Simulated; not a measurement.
# Ballistic conductance per area of bcc lithium through (110), and the Sharvin resistance of a nanometre contact

When two pieces of metal touch over a spot narrower than the electrons' mean free path, the resistance no longer comes from scattering. It comes from the limited number of electron waves that fit through the opening. Anyone who presses a fine tip on a metal and wants to infer the contact size from a resistance needs the conductance per area in this limit. Here it is worked out for body-centred cubic lithium, with the current normal to (110), and applied to a contact of chosen radius. The first attempt below contains an error, which a later check exposes and which is then corrected.

## Counting channels

Take electrons of one spin and one transverse wavevector, moving forward with velocity v_z. Spread over a length L, each carries the current e·v_z/L. A voltage U opens an energy window eU, and the forward-moving states number 1/(h·v_z) per length and energy. The velocity cancels:

I = e·v_z × eU/(h·v_z) = (e²/h)·U

Every open channel therefore conducts e²/h per spin, whether its electrons are fast or slow. A cross-section A holds one transverse wavevector per (2π)²/A of wavevector area. If the Fermi surface offers an area S to the current, then with both spins

G/A = (2e²/h) × S/(2π)²

The factor 2e²/h is the conductance quantum G₀. The free-electron approximation enters now: the Fermi surface is a sphere, whose radius follows from the electron density through n = k_F³/3π².

| quantity | symbol | value | unit | origin |
| --- | --- | --- | --- | --- |
| valence (s and p) electrons in the cell | Z | 2 | – | from the groups of the elements |
| cell volume | V | 43.24 | Å³ | from the cell |
| cross-section of the cell normal to the current | A | 8.712 | Å² | computed [1] |
| radius of the contact | a | 1.5 | nm | chosen condition |
| largest error estimate of the full conductance (mostly its k mesh) | δ_G | 3.7 | % | computed [1] |

[1] Computed: unnamed code, plane-wave DFT, PBE, PAW files; ballistic transport by layer matching (Landauer), zero bias.

Constants: G_0 = 7.7481×10⁻⁵ S.

## First attempt

The density and the Fermi wavevector are

n = Z/V = 2/43.24 Å³ = 0.04625 Å⁻³

k_F = (3π²n)^(1/3) = (3 × π² × 0.04625)^(1/3) Å⁻¹ = 1.110 Å⁻¹

The area of the Fermi sphere is S = 4πk_F², so S/(2π)² = k_F²/π. With 10²⁰ Å² in a square metre,

G/A = 7.7481×10⁻⁵ S × (1.110 Å⁻¹)²/π × 10²⁰ Å²/m² = 3.039×10¹⁵ S/m²

A circular opening much smaller than the mean free path passes this conductance over its area πa². For a = 1.5 nm,

R_S = 1/[(G/A)·πa²] = 1/(3.039×10¹⁵ × π × (1.500×10⁻⁹)²) Ω = 46.6 Ω

## A check per surface atom

The cross-section A = 8.712 Å² belongs to a single surface atom. The cell holds two atoms, as the bcc cube does, so the cube edge is the cube root of V, about 3.5 Å, and a bcc (110) plane has one atom per edge²/√2. One fully open channel per spin and surface atom would give

G₀/A = 7.7481×10⁻⁵ S/(8.712 Å²) ≈ 0.89×10¹⁵ S/m²

The first result is more than three times this. Lithium has one valence electron per atom and a single half-filled band. Along a line of fixed transverse wavevector, such a band normally crosses the Fermi energy once going forward and once going back, which leaves about one forward channel at most. Three are not to be had.

The fault lies in S. Channels are labelled by their transverse wavevector, so what counts is the shadow of the Fermi surface along the current, cast by the forward-moving half alone. The full sphere counts the backward-moving half as well, and it counts tilted pieces of surface at their full area. Each of these doubles the result. The shadow is a disc:

S_⊥ = πk_F²

## The corrected values

The number of channels per spin and surface atom becomes

M = A·k_F²/4π = 8.712 × 1.110²/(4π) = 0.8542

which is now below one, as it should be. The conductance per area is

G/A = G₀·k_F²/4π = 7.7481×10⁻⁵ S × (1.110 Å⁻¹)²/(4π) × 10²⁰ Å²/m² = 0.7597×10¹⁵ S/m²

and the contact of 1.5 nm radius has

R_S = 1/(0.7597×10¹⁵ × π × (1.500×10⁻⁹)²) Ω = 186 Ω

The same sphere fixes the product of resistivity and mean free path. From σ = ne²λ/(ħk_F) and the expression for n, σ/λ = e²k_F²/(3π²ħ), which is 4/3 of G/A. Hence

ρλ = 3/(4·G/A) = 0.75/(0.7597×10¹⁵) Ω m² = 9.87×10⁻¹⁶ Ω m²

## How far to trust the contact resistance

The resistance goes as 1/a², so a radius uncertain by 10 % makes it uncertain by about 20 %. Two further effects raise it.

The first is scattering. In the opposite, diffusive limit the contact has Maxwell's resistance ρ/2a, and adding this to R_S interpolates roughly between the limits, as in Wexler's treatment. If the resistivity is taken as 10⁻⁷ Ω m, for example, ρλ gives a mean free path near 10 nm, and the Maxwell term is about 30 Ω. Cooling lowers the resistivity and with it this term.

The second is the rim. In a hard-walled constriction the waves must vanish at the edge, which costs a strip about 1/k_F wide, or roughly 1 Å. At this radius that is about a tenth of the area. In a contact only a few atoms wide the channels are discrete, and the area formula no longer serves.

## Against the computed band structure

The reference is a plane-wave density-functional calculation with the PBE functional. It counts the open channels of the crystal by layer matching at zero bias, averaged over the transverse zone and over the thermal window of 300 K.

| quantity | by hand | reference | unit | hand value less reference |
| --- | --- | --- | --- | --- |
| ballistic conductance per area | 0.7597 | 0.745 (a) | 10¹⁵ S/m² | +0.015 (+2.0 %) |

(a) Full calculation, as in [1].

The free-electron value is 2.0 % high, while the reference carries an error estimate of up to 3.7 %, mostly from its k mesh. The two agree. Both use the same cell, so the agreement concerns the shadow of the Fermi surface and not the electron density.

Lithium's electrons are known to respond as if distinctly heavier than free ones, which spoils free-electron estimates of its heat capacity. Here the mass has dropped out with the velocity. Only the size and shape of the Fermi surface remain, and with one electron per atom the sphere fits inside the first Brillouin zone.

## The same count through another face

The conductance per area through (100) follows from the same law. For a sphere it must equal the (110) value, since a sphere casts the same shadow in every direction. The crystal's Fermi surface is slightly drawn out towards the nearest zone faces, so its shadow depends on the direction of the current. A difference between the two faces, computed with a k mesh fine enough to resolve it, would test how round lithium's Fermi surface is.

Measured cost: 41 s on 4 threads of Arm Neoverse V1, shared host (SCF and transmission, PBE, Li, 2 atoms, k-mesh 14×14×8, cutoff 420 eV).
